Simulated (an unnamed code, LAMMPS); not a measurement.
# Glassy 63SiO2-23Al2O3-7K2O-7BaO (mol %) (146 atoms): cheaper and dearer calculations compared, part 3 of 3

Aim: see how far forces, energy, pressure and gap of glassy 63SiO2-23Al2O3-7K2O-7BaO (mol %) (146 atoms) move when the settings change, and what each change costs. A setting counts as converged where the r.m.s. difference of forces stays under 1 % of the r.m.s. force.

unnamed code; Kohn-Sham DFT, PBE, PAW (set soft_2), plane waves.

The cell: 27 Si, 20 Al, 6 K, 3 Ba and 90 O. The quench rate of 250 K/ps is many orders above laboratory rates. The starting topology of bonds comes from the classical model. Only the Γ point is sampled, in a cell whose shortest periodic width is 13 Å. Spin–orbit coupling is left out.

So far. Step 8 (Accuracy high): Forces differ from the reference by 0.013 meV/Å r.m.s., 0.0017 % of their size, well within a tolerance of 1 %. Step 9 (Cutoff 250 eV): Forces differ from the reference by 133 meV/Å r.m.s., 18 % of their size, far over a tolerance of 1 %; the energy by +1195 meV/atom, the pressure by +2.3 GPa and the gap by -0.099 eV. The setting is coarser than the default on purpose.

## (11) What the reference run shows

With the settings judged, the reference run is read for its physics.

Neighbours are counted within 2.08 Å (O-Si), 2.19 Å (O-Al), 3.33 Å (O-K), 3.43 Å (O-Ba).

Length of the force by element and coordination:

```csv
element,coordination,atoms,mean length of the force (eV/Å),spread,least,most
Al,all,20,0.959,0.421,0.359,1.82
Ba,all,3,0.662,0.188,0.399,0.828
Ba,6,1,0.828,0,0.828,0.828
Ba,8,2,0.579,0.180,0.399,0.759
K,all,6,0.357,0.199,0.165,0.655
K,4,1,0.655,0,0.655,0.655
K,5,1,0.224,0,0.224,0.224
K,6,1,0.607,0,0.607,0.607
K,8,1,0.188,0,0.188,0.188
K,9,1,0.306,0,0.306,0.306
K,11,1,0.165,0,0.165,0.165
O,all,90,1.24,0.55,0.128,2.94
O,2,32,1.16,0.507,0.328,2.35
O,3,44,1.28,0.531,0.128,2.94
O,4,13,1.29,0.694,0.516,2.86
O,5,1,1.38,0,1.38,1.38
Si,all,27,1.40,0.552,0.410,2.18
```

Löwdin charges by element and coordination (they lack the spilled electrons, 0.061 e an atom on average):

```csv
element,coordination,atoms,mean charge (e),spread,least,most
Al,all,20,1.36,0.0379,1.29,1.42
Ba,all,3,1.91,0.0207,1.89,1.94
Ba,6,1,1.94,0,1.94,1.94
Ba,8,2,1.90,0.0046,1.89,1.90
K,all,6,0.895,0.0121,0.872,0.907
K,4,1,0.890,0,0.890,0.890
K,5,1,0.907,0,0.907,0.907
K,6,1,0.902,0,0.902,0.902
K,8,1,0.872,0,0.872,0.872
K,9,1,0.905,0,0.905,0.905
K,11,1,0.899,0,0.899,0.899
O,all,90,-0.848,0.0509,-1.01,-0.761
O,2,32,-0.819,0.0296,-0.865,-0.761
O,3,44,-0.859,0.0484,-0.999,-0.768
O,4,13,-0.877,0.065,-1.01,-0.796
O,5,1,-0.911,0,-0.911,-0.911
Si,all,27,1.74,0.0347,1.66,1.80
```

States in the cell by windows of 1 eV, zero at the Fermi level; the larger projections on atomic orbitals stand beside the total:

```csv
from (eV),to (eV),total,O p,Si p,O s,K p
-18,-17,33.5,0.3,2.8,26.6,0.0
-17,-16,8.0,0.1,0.6,6.3,0.1
-16,-14,0.0,0.0,0.0,0.0,0.0
-14,-13,11.9,0.1,0.0,0.1,11.5
-13,-12,40.3,0.6,0.1,0.3,23.3
-12,-11,3.5,1.2,0.1,0.1,0.3
-11,-10,5.3,3.6,0.3,0.2,0.0
-10,-9,14.9,10.2,0.9,0.8,0.0
-9,-8,19.4,13.8,1.5,0.8,0.0
-8,-7,34.4,25.9,3.9,0.7,0.0
-7,-6,46.3,35.9,4.9,0.9,0.0
-6,-5,60.1,48.4,4.8,1.6,0.1
-5,-4,78.8,68.2,3.2,1.8,0.1
-4,-3,90.6,82.5,2.3,1.4,0.1
-3,-2,101.0,94.7,1.6,0.9,0.1
-2,-1,75.5,72.1,0.8,0.4,0.1
-1,0,11.3,10.8,0.1,0.1,0.0
0,1,0.8,0.7,0.0,0.0,0.0
1,2,0.0,0.0,0.0,0.0,0.0
2,3,0.3,0.0,0.0,0.1,0.0
3,4,5.8,0.2,0.2,0.6,0.0
4,5,21.0,1.2,1.6,1.9,0.0
```

With fixed occupations the program's Fermi level is the highest filled level; weight inside the gap is the broadening of levels at its edges.

Between -26 and -18 eV lie 138 more states.

The levels nearest the highest filled one (over half full), pooled over k-points and spins:

```csv
level less the highest filled one (eV),occupation
-0.959,2
-0.930,2
-0.811,2
-0.584,2
-0.458,2
0,2
3.09,0
3.74,0
3.89,0
4.11,0
4.21,0
4.34,0
```

Electrostatic potential energy in the ac plane at fractional y = 0.178, with atoms of Si and Al and K and O within 0.2 Å of it. With pseudopotentials it is smooth inside the atoms' cores, unlike the true potential.

Values in eV, 13 rows by 16 columns, each cell a mean:
```
-23  -7  -6  -1   9   9   6   5 -10 -25  -3   0   8   8   7 -16
  9   3   0   5   5   6   9  10  10   7   0 -10  -4   9  10  10
  7   8   9   2  -8   5   9  11  11  10   9 -15 -19   2   2   1
 -8   5   8 -12 -28   6  10  -2   2  11  11   9   1   0  -7 -17
 -7 -27 -12 -28 -10   8   9 -21 -16   8  10   9   7   8   8   1
  5 -11  -8 -27  -8   8  10   7   2   2   6   0  -3   5   9   8
 -9   5   7   7   9  10  10   8   4 -26 -16  -9 -10   0   6  -5
-33   0   9  10  11  10  10   9   8   1   4   3   1   7   5 -24
  2   9  10  10   2   5  -2   4   9  10  10   9   9   9   7   2
 11  10   5  -4 -34 -21 -38 -17   8   9   8   5   4   8   7   9
 11  10   2   0   4   2 -17  -4   9   7 -13 -27  -2   7   8  10
 11  10  -2  -1  10  10  -2  -1   9   8  -9 -22  -1   7   8   9
 -1   0  -6   3  10  10   5  -1   2   1   6   4  -6   7   5   0
```
Columns run along a (12.5 Å; values clipped at the 3rd and 97th percentile), rows up along c (12.5 Å). Atoms in or near the plane, at fractional coordinates: Si at (0.40, 0.25), Al at (0.13, 0.96), K at (0.00, 0.43), O at (0.61, 0.48), O at (0.26, 0.74), O at (0.00, 0.97), O at (0.28, 0.27), O at (0.74, 0.83), O at (0.49, 0.67), O at (0.09, 0.62).

Valence density in the ac plane at fractional y = 0.178, with atoms of Si and Al and K and O within 0.2 Å of it. It is the smooth field of the valence electrons, not physical close to the nuclei.

Values in e/Å³, 13 rows by 16 columns, each cell a mean:
```
3.5 0.3 0.1 0.1 0.1 0.2 0.3 0.2 1.9 3.4 0.4 0.2 0.2 0.1 0.2 2.7
0.2 0.1 0.1 0.1 0.1 0.2 0.2 0.1 0.2 0.3 0.2 1.6 1.4 0.1 0.1 0.2
0.1 0.0 0.1 0.6 1.3 0.2 0.0 0.0 0.0 0.0 0.2 2.7 2.7 0.3 0.8 0.9
0.3 0.2 0.2 1.9 4.1 0.4 0.1 1.3 1.0 0.1 0.0 0.2 0.3 0.2 1.4 1.9
0.9 4.0 1.2 0.4 0.5 0.1 0.2 3.4 2.6 0.2 0.0 0.2 0.5 0.1 0.1 0.2
0.4 2.2 0.8 0.4 0.6 0.1 0.1 0.2 0.3 0.4 0.2 0.2 0.2 0.1 0.0 0.0
1.0 0.2 0.0 0.1 0.2 0.1 0.0 0.0 0.3 3.6 2.3 0.2 0.1 0.1 0.1 0.7
3.1 0.4 0.0 0.0 0.0 0.0 0.0 0.1 0.2 0.8 0.6 0.1 0.1 0.1 0.1 2.2
0.4 0.1 0.0 0.2 0.9 0.3 0.2 0.4 0.1 0.0 0.0 0.1 0.1 0.0 0.0 0.3
0.2 0.4 0.2 1.0 4.9 1.5 0.2 0.3 0.1 0.0 0.1 0.5 0.7 0.1 0.0 0.0
0.1 0.2 0.2 0.3 0.5 0.3 0.8 0.6 0.1 0.1 0.3 0.3 0.3 0.1 0.0 0.0
0.0 0.1 1.2 1.1 0.1 0.1 1.1 1.0 0.1 0.1 0.2 0.4 0.5 0.1 0.0 0.0
1.2 0.2 0.7 0.5 0.1 0.0 0.2 0.2 0.6 0.9 0.2 0.5 1.3 0.3 0.1 1.0
```
Columns run along a (12.5 Å), rows up along c (12.5 Å). Atoms in or near the plane, at fractional coordinates: Si at (0.40, 0.25), Al at (0.13, 0.96), K at (0.00, 0.43), O at (0.61, 0.48), O at (0.26, 0.74), O at (0.00, 0.97), O at (0.28, 0.27), O at (0.74, 0.83), O at (0.49, 0.67), O at (0.09, 0.62).

Mean Löwdin charges: Al +1.36, Ba +1.91, K +0.90, O -0.85, Si +1.74 e (they miss 1.1 % of the electrons, so they add up to more than the cell's charge).

## (12) Distances and neighbours

These statistics describe the geometry on which the runs were made.

Density 2.86 g/cm³, 13.44 Å³ an atom.

g(r), total and by pair (bins of 0.2 Å):

```csv
r (Å),total,O-O,O-Si,O-Al,O-K,O-Ba,Si-Si
1.50,1.43,0.00,6.25,0.00,0.00,0.00,0.00
1.70,3.11,0.00,7.17,8.74,0.00,0.00,0.00
1.90,0.41,0.00,0.00,2.40,0.00,0.00,0.00
2.10,0.02,0.00,0.00,0.11,0.00,0.00,0.00
2.30,0.03,0.04,0.00,0.09,0.00,0.00,0.00
2.50,0.83,2.07,0.00,0.00,0.67,0.00,0.00
2.70,1.61,3.83,0.00,0.11,1.79,1.56,0.00
2.90,0.99,1.50,0.19,0.15,2.74,3.41,0.99
3.10,1.17,0.95,0.30,0.54,1.82,1.18,4.44
3.30,0.88,0.45,0.80,1.08,0.66,1.06,1.02
3.50,0.95,0.83,1.17,1.16,1.28,0.69,0.36
3.70,0.83,0.45,1.36,1.03,0.42,1.06,0.47
3.90,1.08,0.66,1.71,1.22,1.05,0.76,0.86
4.10,1.23,0.60,2.02,1.88,1.11,0.68,0.52
4.30,1.09,0.73,1.40,1.99,0.40,1.11,0.35
4.50,0.91,0.98,0.86,0.94,0.56,0.87,1.28
4.70,0.94,1.17,0.67,0.77,1.19,0.65,0.87
4.90,1.10,1.56,0.61,0.58,1.21,1.56,1.43
5.10,1.08,1.42,0.74,0.72,1.40,1.43,1.47
5.30,0.97,1.26,0.77,0.67,0.87,1.44,0.92
5.50,0.98,1.05,0.88,0.92,0.95,0.87,1.06
5.70,0.91,0.90,0.97,0.87,0.93,0.54,0.92
5.90,0.87,0.67,0.87,1.06,1.11,0.83,0.49
6.10,0.97,0.81,1.23,1.01,0.89,0.63,1.27
```

Bonds by pair of elements; cutoffs follow the first minimum of g(r), held within bounds set by covalent radii, and pairs that aren't listed don't count as bonded:

```csv
pair A-B,cutoff (Å),bonds,mean length (Å),spread (Å),shortest (Å),B about A,A about B
O-Si,2.08,108,1.61,0.04,1.53,1.2,4
O-Al,2.19,80,1.76,0.074,1.64,0.889,4
O-K,3.33,43,2.91,0.198,2.51,0.478,7.17
O-Ba,3.43,22,2.99,0.196,2.70,0.244,7.33
```

How many atoms have how many bonded neighbours:

```csv
element,mean,2,3,4,5,6,8,9,11
Al,4,0,0,20,0,0,0,0,0
Ba,7.33,0,0,0,0,1,2,0,0
K,7.17,0,0,1,1,1,1,1,1
O,2.81,32,44,13,1,0,0,0,0
Si,4,0,0,27,0,0,0,0,0
```

Oxygen atoms by the number of network formers (Si, P, Ge, B, Al, As, Ga) bound to them:

```csv
network formers bound to O,O atoms,per cent
0,0,0
1,3,3.3
2,76,84.4
3,11,12.2
```

Network units: each former by its oxygen neighbours and how many of them bridge to another former:

```csv
former,O neighbours,bridging O,atoms
Si,4,3,3
Si,4,4,24
Al,4,4,20
```

Rings of the network by King's shortest-path rule, up to 12 atoms, one path for each pair of neighbours; H, halogens, alkali and alkaline-earth atoms are left out, and the last column divides by all other atoms, bonded or not:

```csv
ring size (atoms),rings,per network atom
4,1,0.007
6,8,0.058
8,16,0.117
10,26,0.19
12,38,0.277
```

First main peaks of g(r), for some of the pairs, lie near 2.7 Å (O-O), 1.6 Å (O-Si), 1.8 Å (O-Al), 3.0 Å (O-K), 2.9 Å (O-Ba) and 3.1 Å (Si-Si). Counting bonds as in the table, all Al atoms have 4, 67 % of Ba atoms have 8 and 49 % of O atoms have 3 bonded neighbours. 84 % of the oxygens bridge two formers (Si and Al) and 3 % are non-bridging; 12 % join three. The commonest Si unit has 4 oxygens, 4 of them shared with other formers (24 of 27 atoms). Rings of 12 atoms are the most common (43 % of those counted); sizes run from 4 to 12, where the search stops.

The surroundings of O120, which has 4 bonded neighbours where the commonest count for O is 3, nearest first, numbered as they follow in the input and with coordinates relative to it.

```csv
atom,x,y,z,distance (Å),bonds,Löwdin charge (e),Fx,Fy,Fz (eV/Å)
O120,0.00,0.00,0.00,0.00,4,-0.82,-0.74,-0.05,-0.17
Si24,0.23,-1.25,0.97,1.60,4,1.75,-1.21,0.28,0.75
Si25,0.64,1.37,-0.73,1.68,4,1.74,0.30,-0.54,-0.47
O62,1.51,-0.88,1.81,2.52,3,-0.80,0.65,-0.31,0.13
O123,1.75,0.80,-1.72,2.58,3,-0.85,0.73,-0.55,-0.03
O105,-0.53,1.94,-1.66,2.61,2,-0.80,-0.24,1.17,0.94
O66,-1.11,-1.34,1.99,2.64,3,-0.82,0.59,0.81,-0.09
O122,0.97,2.44,0.39,2.66,3,-0.84,0.03,0.39,0.66
O104,0.38,-2.67,0.23,2.71,3,-0.81,1.44,-0.45,-0.76
K48,-0.22,-1.37,-2.66,3.00,8,0.87,-0.11,-0.01,0.15
K53,-0.69,1.39,2.58,3.01,11,0.90,-0.09,0.09,-0.11
```

The column of bonds counts only the pairs O-Si within 2.08 Å, O-Al within 2.19 Å, O-K within 3.33 Å, O-Ba within 3.43 Å; other neighbours, such as metal atoms beside each other in a compound, aren't counted, and periodic images can show an atom twice.

## (13) Results

- free energy per atom: -727.6149 eV/atom
- pressure: 8.066 GPa
- r.m.s. force component: 0.7579 eV/Å
- gap (highest filled to lowest empty level): 3.091 eV
- wall time of the 7 DFT runs: 18 min

What this shows: Tightening the reference moves its forces by 0.0017 % with the preset high at the same cutoff, within the tolerance. No finished run tests a higher cutoff or a denser k-mesh on its own, so convergence there is open. Of the other numerical variants, cutoff 250 eV (18 %) lies over 1 %. Among the changes of functional, dispersion, potentials or spin set against this reference, functional r2SCAN (500 eV) moves the forces most, by 122 meV/Å r.m.s. (16 %).

In the run with charge -1 (smearing 0.025 eV, spin polarised): the moment of 0.72 μB falls short of a whole electron because smearing spreads the odd electron over both spins. In the reference run: filled and empty levels are parted by 3.09 eV (at Γ alone); a semilocal functional tends to put such gaps too low. In a disordered cell it changes from sample to sample, and tail or defect levels can set it. Counting bonds as in the table, all Al atoms have 4, 67 % of Ba atoms have 8 and 49 % of O atoms have 3 bonded neighbours. 84 % of the oxygens bridge two formers (Si and Al) and 3 % are non-bridging; 12 % join three.

Caveats: The geometry was minimised with a classical potential after classical dynamics and isn't relaxed at this level: its force components are 0.76 eV/Å r.m.s. The classical run held zero pressure, yet DFT finds 8.1 GPa in this frame, which points to a density or bond lengths far off those of this functional. Charged cells carry a uniform neutralising background, with no correction for images.

Wall times in the study that this comes from, which may hold more runs than are used here (K6Ba3Al20Si27O90, 146 atoms), on shared hosts:

| program | run | level | charge | k-mesh | cutoff | hardware | runs | wall time |
| --- | --- | --- | --- | --- | --- | --- | --- | --- |
| unnamed code | SCF and DOS | PBE | 0 | 1×1×1 | 420 eV | 4 threads of Arm Neoverse N1 | 2 | 2.1 to 2.3 min each |
| unnamed code | SCF and DOS | PBE+D3(BJ) | 0 | 1×1×1 | 420 eV | 4 threads of Arm Neoverse N1 | 1 | 2.1 min |
| unnamed code | SCF and DOS | r2SCAN | 0 | 1×1×1 | 500 eV | 4 threads of Arm Neoverse N1 | 1 | 3.8 min |
| unnamed code | SCF and DOS | PBE, spin-polarised | -1 | 1×1×1 | 420 eV | 4 threads of Arm Neoverse N1 | 1 | 5 min |
| unnamed code | SCF and DOS | revPBE | 0 | 1×1×1 | 420 eV | 4 threads of Arm Neoverse N1 | 1 | 2.1 min |
| unnamed code | SCF and DOS (altered settings) | PBE | 0 | 1×1×1 | 250 eV | 4 threads of Arm Neoverse N1 | 1 | 72 s |

[Logs are printed without paths, hosts, clocks, repeated set-up lines and the standing remarks that a program may print on its own settings, such as how far it seeks lower states.]

[Hosts, paths, dates, database ids (printed as entryN), source tags and the programs' standing remarks are cut or masked in the printed files.]
